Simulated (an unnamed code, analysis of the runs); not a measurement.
# Scatterers in a linear Pt chain, part 2 of 3

Aim: how strongly do single defects scatter electrons in this chain?

unnamed code; DFT PBE, plane waves, PAW; relaxation of a chain's period (the session's first sound run).

So far, transmission at the energy nearest the Fermi level, one spin: step 5 (transmission) 0.350.

## 7. Relaxing the junction, spin collinear

This step: DFT PBE, plane waves, PAW; relaxation of a junction in a chain, ends held (unnamed code).

System of this step: linear Pt chain, one Pt replaced by Hf. The cell holds 13 atoms: 12 Pt and 1 Hf. Cell: a = 7.500 Å, b = 7.500 Å, c = 31.272 Å, α = 90.0°, β = 90.0°, γ = 90.0°. Regions: held atoms, 8 atoms (8 Pt); free atoms, 5 atoms (4 Pt and 1 Hf). Vacuum lies along a and b. The structure's axis is c.

File input.yaml:

```yaml
crystal:
  lattice:
    - [7.5, 0.0, 0.0]
    - [0.0, 7.5, 0.0]
    - [0.0, 0.0, 31.2717103892]
  atoms:
    - { symbol: Pt, position: [0.5, 0.5, 0.0] }
    - { symbol: Pt, position: [0.5, 0.5, 0.075196277] }
    - { symbol: Pt, position: [0.5, 0.5, 0.150392553] }
    - { symbol: Pt, position: [0.5, 0.5, 0.22558883] }
    - { symbol: Pt, position: [0.5, 0.5, 0.300785106] }
    - { symbol: Pt, position: [0.5, 0.5, 0.375981383] }
    - { symbol: Hf, position: [0.5, 0.5, 0.462401862], spin: 1.0 }
    - { symbol: Pt, position: [0.5, 0.5, 0.54882234] }
    - { symbol: Pt, position: [0.5, 0.5, 0.624018617] }
    - { symbol: Pt, position: [0.5, 0.5, 0.699214894] }
    - { symbol: Pt, position: [0.5, 0.5, 0.77441117] }
    - { symbol: Pt, position: [0.5, 0.5, 0.849607447] }
    - { symbol: Pt, position: [0.5, 0.5, 0.924803723] }
magnetization:
  spin_polarized: true
kpoints:
  mp_grid: { grid: [1, 1, 2] }
scf:
  occupations: { method: fermi_dirac, width: 0.05 }
hamiltonian:
  xc: pbe
relax:
  constraints: [{ sites: [0, 1, 2, 3, 9, 10, 11, 12] }]
  f_tol: 0.03
  max_steps: 40
```

Started as:

```bash
dft run input.yaml --threads 4 --pin off --max-ram 8192MiB --backend cpu --events-out ev --progress --plain --runs-dir out
```

Run time: 61 s. Hardware: 4 threads of Intel Xeon 6975P-C (Granite Rapids), shared host; peak memory 4 GiB; 3.7 min of CPU time.

The steps of the relaxation:

```tsv
step	energy less that of the first step (eV)	largest force component (eV/Å)
1	0.0000	4.1240
2	-1.2526	2.4024
3	-1.7030	0.3602
4	-1.7128	0.1188
5	-1.7136	0.0702
6	-1.7140	0.0019
```

Forces are held to the 16 operations that the run works with; a distortion that breaks them can't arise in this run.

The atoms that moved most (Å):

```tsv
atom	dx	dy	dz	length
Pt6	0.000	0.000	0.373	0.373
Pt8	0.000	0.000	-0.373	0.373
Pt5	0.000	0.000	0.055	0.055
Pt9	0.000	0.000	-0.055	0.055
```

This step gave:

| Quantity | Value |
| --- | --- |
| energy at zero smearing | -165965.5144 eV |

The largest force component on a free atom ends at 0.002 eV/Å, under the limit of 0.03. Hf ends nearest to Pt at 2.33 Å and Pt at 2.33 Å.

## 8. Transmission

This step: DFT PBE, plane waves, PAW; transmission of a junction in a chain (unnamed code).

The transmission is computed for this geometry in the same way.

File input.yaml:

```yaml
crystal:
  lattice:
    - [7.5, 0.0, 0.0]
    - [0.0, 7.5, 0.0]
    - [0.0, 0.0, 31.2717103892]
  atoms:
    - { symbol: Pt, position: [0.5, 0.5, 2.0e-10] }
    - { symbol: Pt, position: [0.5, 0.5, 0.0751962767] }
    - { symbol: Pt, position: [0.5, 0.5, 0.1503925532] }
    - { symbol: Pt, position: [0.5, 0.5, 0.2255888297] }
    - { symbol: Pt, position: [0.5, 0.5, 0.3025383822] }
    - { symbol: Pt, position: [0.5, 0.5, 0.3879128592] }
    - { symbol: Hf, position: [0.5, 0.5, 0.4624018617] }
    - { symbol: Pt, position: [0.5, 0.5, 0.5368908642] }
    - { symbol: Pt, position: [0.5, 0.5, 0.6222653412] }
    - { symbol: Pt, position: [0.5, 0.5, 0.6992148937] }
    - { symbol: Pt, position: [0.5, 0.5, 0.7744111702] }
    - { symbol: Pt, position: [0.5, 0.5, 0.8496074467] }
    - { symbol: Pt, position: [0.5, 0.5, 0.9248037232] }
kpoints:
  mp_grid: { grid: [1, 1, 4] }
scf:
  occupations: { method: fermi_dirac, width: 0.05 }
hamiltonian:
  xc: pbe
output:
  transmission:
    e_range: [-2, 2]
    de: 0.035
    kmesh: [1, 1]
    reduced_basis: true
    leads: [[12, 0]]
  dos: { projected: true, e_range: [-4, 3] }
  write_potential: true
  write_density: true
  volumetric_format: npy
```

Wall time 36 s (4 threads); peak memory 3.5 GiB; 2.2 min of CPU time.

This step gave:

```yaml
energy_at_zero_smearing: -165965.5570 eV
transmission_at_the_energy_nearest_the_fermi_level_one_spin: 1.242
step_of_the_lead_s_hamiltonian: 85.6 meV
conductance_of_the_junction: 1.235 G₀
```

Table of transmission, one spin by energy, zero at the Fermi level:

energy (eV), transmission, one spin and a bar:
```
   -2.000       1.15 ############################
   -1.895       1.08 ##########################
   -1.790       1.02 #########################
   -1.685       0.89 #####################
   -1.615       0.82 ####################
   -1.510       0.68 ################
   -1.405       1.08 ##########################
   -1.335       1.22 #############################
   -1.300       1.21 #############################
   -1.195       1.16 ############################
   -1.090       1.11 ###########################
   -0.985       1.07 ##########################
   -0.915       1.05 #########################
   -0.810       1.03 #########################
   -0.705       1.03 #########################
   -0.600       1.05 #########################
   -0.495       1.08 ##########################
   -0.390       1.11 ###########################
   -0.285       1.15 ############################
   -0.215       1.18 ############################
   -0.110       1.21 #############################
   -0.005       1.24 ##############################
    0.100       1.20 #############################
    0.205       1.14 ############################
    0.310       1.10 ###########################
    0.415       1.08 ##########################
    0.485       1.06 ##########################
    0.590       1.03 #########################
    0.695       0.99 ########################
    0.800       0.91 ######################
    0.905       0.71 #################
    1.010       0.33 ########
    1.115       0.02 
    1.185       0.01 
    1.290       0.16 ####
    1.395       0.31 #######
    1.500       0.43 ##########
    1.605       0.51 ############
    1.710       0.57 ##############
    1.815       0.62 ###############
    1.885       0.65 ###############
```

Open channels of the lead, one spin against energy, zero at the Fermi level:

```tsv
energy (eV)	open channels of the lead, one spin
-2.000	3
-1.895	3
-1.790	3
-1.685	4
-1.615	4
-1.510	6
-1.405	6
-1.300	6
-1.195	6
-1.090	6
-0.985	6
-0.915	6
-0.810	6
-0.705	6
-0.600	6
-0.495	6
-0.390	4
-0.285	4
-0.215	4
-0.110	4
-0.005	4
0.100	4
0.205	4
0.310	4
0.415	3
0.485	3
0.590	3
0.695	3
0.800	3
0.905	3
1.010	1
1.115	1
1.185	1
1.290	1
1.395	1
1.500	1
1.605	1
1.710	1
1.815	1
1.885	1
```

Projected DOS an atom over height of the atomic layer and energy from the Fermi level. Layers: Pt Pt Pt Pt Pt Pt Hf Pt Pt Pt Pt Pt Pt (hydrogen named only where alone); broadened by a Gaussian of 0.15 eV, since few k-points sample the long cell.

Ten even steps from '0' (0.0 states/eV) to '9' (10.5 states/eV), each cell a mean:
```
0000003000000
0000009000000
0000003000000
1110000000111
1111100011111
1122200022211
1012500052101
3113900093113
4321400041234
3433300033343
3324220224233
4344180814434
3462270722643
1121021201211
0001021201000
0000020200000
0000020200000
0101010101010
0001021201000
1011021201101
1011000001101
0121000001210
```
Columns: height of the atomic layer (Å) from 6.3e-9 to 28.9 (not evenly spaced); rows upwards: energy from the Fermi level (eV) from -3.98 to 1.47.

The conductance is 1.24 G₀, with 4 channels a spin open in the lead. The lead's Hamiltonian steps by 85.6 meV, which the program calls too much for a lead.

## 9. Conductance and thermopower from T(E)

This step: Landauer integrals over the computed T(E), interpolated linearly between its energies (analysis of the runs above).

Numbers from this step:

```
conductance at 300 K, interpolated from T(E) : 1.235 G₀
thermopower at 300 K                         : 0.2431 μV/K
Lorenz number over L0                        : 0.9844
```

T(E) held rigid; rough near sharp steps of T(E). Conductance at 300 K against shift of the leads' level:

shift of the leads' level (eV), conductance at 300 K (G₀) and a bar:
```
    -1.65       0.85 ####################
    -1.55       0.75 ##################
    -1.40       1.04 #########################
    -1.30       1.20 #############################
    -1.20       1.16 ############################
    -1.10       1.11 ###########################
    -0.95       1.06 ##########################
    -0.85       1.04 #########################
    -0.75       1.03 #########################
    -0.65       1.04 #########################
    -0.50       1.08 ##########################
    -0.40       1.11 ###########################
    -0.30       1.14 ############################
    -0.15       1.20 #############################
    -0.05       1.23 ##############################
     0.05       1.22 ##############################
     0.15       1.17 #############################
     0.30       1.11 ###########################
     0.40       1.08 ##########################
     0.50       1.05 ##########################
     0.65       1.01 ########################
     0.75       0.95 #######################
     0.85       0.82 ####################
     0.95       0.55 #############
     1.10       0.08 #
     1.20       0.05 
     1.30       0.17 ###
     1.40       0.31 #######
     1.55       0.47 ###########
     1.65       0.54 ############
```

T(E) held rigid; rough near sharp steps of T(E). The thermopower at 300 K by shift of the leads' level:

```tsv
shift of the leads' level (eV)	thermopower at 300 K (μV/K)
-1.65	8.38
-1.55	5.16
-1.45	-25.8
-1.40	-21.4
-1.30	-1.10
-1.20	3.07
-1.10	2.76
-1.05	2.48
-0.95	1.89
-0.85	1.09
-0.75	0.00860
-0.65	-1.10
-0.60	-1.55
-0.50	-2.13
-0.40	-2.31
-0.30	-2.28
-0.20	-2.21
-0.15	-2.13
-0.05	-1.15
0.05	2.03
0.15	3.48
0.20	2.94
0.30	2.08
0.40	1.81
0.50	1.73
0.60	2.24
0.65	3.01
0.75	6.85
0.85	17.5
0.95	44.1
1.05	104
1.10	150
1.20	-108
1.30	-61.0
1.40	-29.5
1.45	-21.6
1.55	-12.7
1.65	-8.29
```

The two levels move by half the bias each and T(E) is held rigid. Current from the zero-bias T(E) against bias:

```tsv
bias (V)	current from the zero-bias T(E) (μA)
0.000	0
0.100	9.55
0.200	19.0
0.300	28.3
0.400	37.3
0.500	46.3
0.600	55.1
0.700	63.7
0.800	72.3
0.900	80.7
1.000	89.0
1.100	97.2
1.200	105
1.300	113
1.400	121
1.500	129
1.600	137
1.700	144
1.800	151
1.900	157
2.000	163
```

The thermopower is 0.243 μV/K. The Lorenz ratio is 0.98, where the Wiedemann-Franz law gives 1. Moving the level by up to 0.1 eV either way gives -1.9 to 3.3 μV/K.

## 10. Relaxation of the scattering region, spin none

This step: DFT PBE, plane waves, PAW; relaxation of a junction in a chain, ends held (unnamed code).

System of this step: linear Pt chain, one Pt replaced by P. The cell holds 13 atoms: 12 Pt and 1 P. Cell: a = 7.500 Å, b = 7.500 Å, c = 30.048 Å, α = 90.0°, β = 90.0°, γ = 90.0°. Regions: held atoms, 8 atoms (8 Pt); free atoms, 5 atoms (4 Pt and 1 P). Vacuum lies along a and b. The structure's axis is c.

File input.yaml:

```yaml
crystal:
  lattice:
    - [7.5, 0.0, 0.0]
    - [0.0, 7.5, 0.0]
    - [0.0, 0.0, 30.0477103892]
  atoms:
    - { symbol: Pt, position: [0.5, 0.5, 0.0] }
    - { symbol: Pt, position: [0.5, 0.5, 0.078259413] }
    - { symbol: Pt, position: [0.5, 0.5, 0.156518826] }
    - { symbol: Pt, position: [0.5, 0.5, 0.23477824] }
    - { symbol: Pt, position: [0.5, 0.5, 0.313037653] }
    - { symbol: Pt, position: [0.5, 0.5, 0.391297066] }
    - { symbol: P, position: [0.5, 0.5, 0.460870293] }
    - { symbol: Pt, position: [0.5, 0.5, 0.530443521] }
    - { symbol: Pt, position: [0.5, 0.5, 0.608702934] }
    - { symbol: Pt, position: [0.5, 0.5, 0.686962347] }
    - { symbol: Pt, position: [0.5, 0.5, 0.76522176] }
    - { symbol: Pt, position: [0.5, 0.5, 0.843481174] }
    - { symbol: Pt, position: [0.5, 0.5, 0.921740587] }
kpoints:
  mp_grid: { grid: [1, 1, 2] }
scf:
  occupations: { method: fermi_dirac, width: 0.05 }
hamiltonian:
  xc: pbe
relax:
  constraints: [{ sites: [0, 1, 2, 3, 9, 10, 11, 12] }]
  f_tol: 0.03
  max_steps: 40
```

Elapsed: 12 s, on 4 threads; peak memory 2.3 GiB; 44 s of CPU time.

Step by step:

```tsv
step	energy less that of the first step (eV)	largest force component (eV/Å)
1	0.0000	1.4473
2	-0.0793	0.1169
3	-0.0800	0.0389
4	-0.0802	0.0008
```

Forces are held to the 16 operations that the run works with; a distortion that breaks them can't arise in this run.

The atoms that moved most (Å):

```tsv
atom	dx	dy	dz	length
Pt8	0.000	0.000	-0.044	0.044
Pt6	0.000	0.000	0.044	0.044
Pt5	0.000	0.000	-0.019	0.019
Pt9	0.000	0.000	0.019	0.019
```

This step gave:

```yaml
energy_at_zero_smearing: -151001.1306 eV
```

The largest force component on a free atom ends at 0.001 eV/Å, under the limit of 0.03. P ends nearest to Pt at 2.05 Å and Pt at 2.05 Å.

## 11. Transmission

This step: DFT PBE, plane waves, PAW; transmission of a junction in a chain (unnamed code).

File input.yaml:

```yaml
crystal:
  lattice:
    - [7.5, 0.0, 0.0]
    - [0.0, 7.5, 0.0]
    - [0.0, 0.0, 30.0477103892]
  atoms:
    - { symbol: Pt, position: [0.5, 0.5, -1.0e-10] }
    - { symbol: Pt, position: [0.5, 0.5, 0.0782594129] }
    - { symbol: Pt, position: [0.5, 0.5, 0.1565188264] }
    - { symbol: Pt, position: [0.5, 0.5, 0.2347782399] }
    - { symbol: Pt, position: [0.5, 0.5, 0.3124101384] }
    - { symbol: Pt, position: [0.5, 0.5, 0.3927609862] }
    - { symbol: P, position: [0.5, 0.5, 0.4608702934] }
    - { symbol: Pt, position: [0.5, 0.5, 0.5289796006] }
    - { symbol: Pt, position: [0.5, 0.5, 0.6093304484] }
    - { symbol: Pt, position: [0.5, 0.5, 0.6869623469] }
    - { symbol: Pt, position: [0.5, 0.5, 0.7652217604] }
    - { symbol: Pt, position: [0.5, 0.5, 0.8434811739] }
    - { symbol: Pt, position: [0.5, 0.5, 0.9217405869] }
kpoints:
  mp_grid: { grid: [1, 1, 4] }
scf:
  occupations: { method: fermi_dirac, width: 0.05 }
hamiltonian:
  xc: pbe
output:
  transmission:
    e_range: [-2, 2]
    de: 0.035
    kmesh: [1, 1]
    reduced_basis: true
    leads: [[12, 0]]
  dos: { projected: true, e_range: [-4, 3] }
  write_potential: true
  write_density: true
  volumetric_format: npy
```

It took 23 s on 4 threads; peak memory 3.1 GiB; 83 s of CPU time.

Numbers from this step:

```yaml
energy_at_zero_smearing: -151001.1792 eV
transmission_at_the_energy_nearest_the_fermi_level_one_spin: 2.089
step_of_the_lead_s_hamiltonian: 87.3 meV
conductance_of_the_junction: 2.094 G₀
```

The transmission, one spin by energy, zero at the Fermi level:

energy (eV), transmission, one spin and a bar from the least value:
```
   -2.000       1.97 #####################
   -1.790       1.89 ####################
   -1.615       1.80 ##################
   -1.405       1.70 #################
   -1.195       1.80 ##################
   -1.125       2.12 #######################
   -0.985       1.86 ###################
   -0.810       1.84 ###################
   -0.600       1.87 ###################
   -0.495       2.56 ##############################
   -0.390       1.97 #####################
   -0.215       2.04 ######################
   -0.005       2.09 #######################
    0.135       2.15 ########################
    0.205       2.12 #######################
    0.415       1.64 ################
    0.590       1.21 #########
    0.800       0.85 ####
    1.010       0.66 #
    1.185       0.65 #
    1.395       0.63 
    1.605       0.62 
    1.815       0.61
```

The open channels of the lead, one spin by energy, zero at the Fermi level:

energy (eV), open channels of the lead, one spin and a bar from the least value:
```
   -2.000       3.00 ############
   -1.790       3.00 ############
   -1.615       4.00 ##################
   -1.405       6.00 ##############################
   -1.195       6.00 ##############################
   -0.985       6.00 ##############################
   -0.810       6.00 ##############################
   -0.600       6.00 ##############################
   -0.390       4.00 ##################
   -0.215       4.00 ##################
   -0.005       4.00 ##################
    0.205       4.00 ##################
    0.415       3.00 ############
    0.590       3.00 ############
    0.800       3.00 ############
    1.010       1.00 
    1.185       1.00 
    1.395       1.00 
    1.605       1.00 
    1.815       1.00
```

Projected DOS an atom over height of the atomic layer and energy from the Fermi level. Layers: Pt Pt Pt Pt Pt P Pt Pt Pt Pt Pt Pt Pt (hydrogen named only where alone); broadened by a Gaussian of 0.15 eV, since few k-points sample the long cell.

Values in states/eV, 22 rows by 13 columns, each cell a mean:
```
0.06 0.19 0.39 0.49 1.01 3.01 1.01 0.49 0.39 0.19 0.06 0.21 0.21
0.10 0.26 0.36 0.14 0.25 0.50 0.25 0.14 0.36 0.26 0.10 0.34 0.34
0.65 0.65 0.52 0.19 0.23 0.28 0.23 0.19 0.52 0.65 0.65 1.03 1.03
1.36 1.00 0.72 0.43 0.20 0.38 0.20 0.43 0.72 1.00 1.36 1.75 1.75
1.39 1.35 1.51 1.30 0.37 0.48 0.37 1.30 1.51 1.35 1.39 1.27 1.27
1.84 2.02 2.28 1.97 0.64 0.69 0.64 1.97 2.28 2.02 1.84 1.18 1.18
1.28 1.08 1.85 2.27 0.84 0.48 0.84 2.27 1.85 1.08 1.28 1.53 1.53
1.98 2.11 3.50 5.69 1.93 0.70 1.93 5.69 3.50 2.11 1.98 3.93 3.93
3.63 3.54 3.04 5.51 2.82 0.53 2.82 5.51 3.04 3.54 3.63 4.31 4.31
4.14 4.29 2.91 3.07 5.32 0.51 5.32 3.07 2.91 4.29 4.14 3.41 3.41
4.40 3.46 3.54 4.26 7.31 0.62 7.31 4.26 3.54 3.46 4.40 3.71 3.71
4.57 3.66 4.94 4.14 3.74 0.30 3.74 4.14 4.94 3.66 4.57 4.22 4.22
4.54 5.95 4.62 2.87 1.62 0.44 1.62 2.87 4.62 5.95 4.54 4.06 4.06
1.87 2.56 1.53 1.18 0.77 0.39 0.77 1.18 1.53 2.56 1.87 1.67 1.67
0.77 0.83 0.79 0.64 0.88 0.33 0.88 0.64 0.79 0.83 0.77 0.82 0.82
0.70 0.75 0.74 0.71 0.83 0.42 0.83 0.71 0.74 0.75 0.70 0.78 0.78
0.86 0.63 0.92 0.60 1.27 0.43 1.27 0.60 0.92 0.63 0.86 0.74 0.74
0.93 0.62 0.98 0.65 1.36 0.42 1.36 0.65 0.98 0.62 0.93 0.76 0.76
0.89 0.72 0.81 0.87 1.25 0.43 1.25 0.87 0.81 0.72 0.89 0.81 0.81
0.89 0.90 1.07 1.10 1.31 0.71 1.31 1.10 1.07 0.90 0.89 1.18 1.18
0.95 1.09 1.16 1.30 1.77 1.24 1.77 1.30 1.16 1.09 0.95 1.47 1.47
1.15 1.39 1.05 1.36 2.14 1.51 2.14 1.36 1.05 1.39 1.15 1.21 1.21
```
Columns: height of the atomic layer (Å) from 2.35 to 30.0 (not evenly spaced); rows upwards: energy from the Fermi level (eV) from -3.98 to 1.47.

The conductance is 2.09 G₀, with 4 channels a spin open in the lead. The lead's Hamiltonian steps by 87.3 meV, which the program calls too much for a lead.

(Continued in part 3 of 3.)

[Logs are printed without paths, hosts, clocks, repeated set-up lines and the standing remarks that a program may print on its own settings, such as how far it seeks lower states.]

[Hosts, paths, dates, database ids (printed as entryN), source tags and the programs' standing remarks are cut or masked in the printed files.]
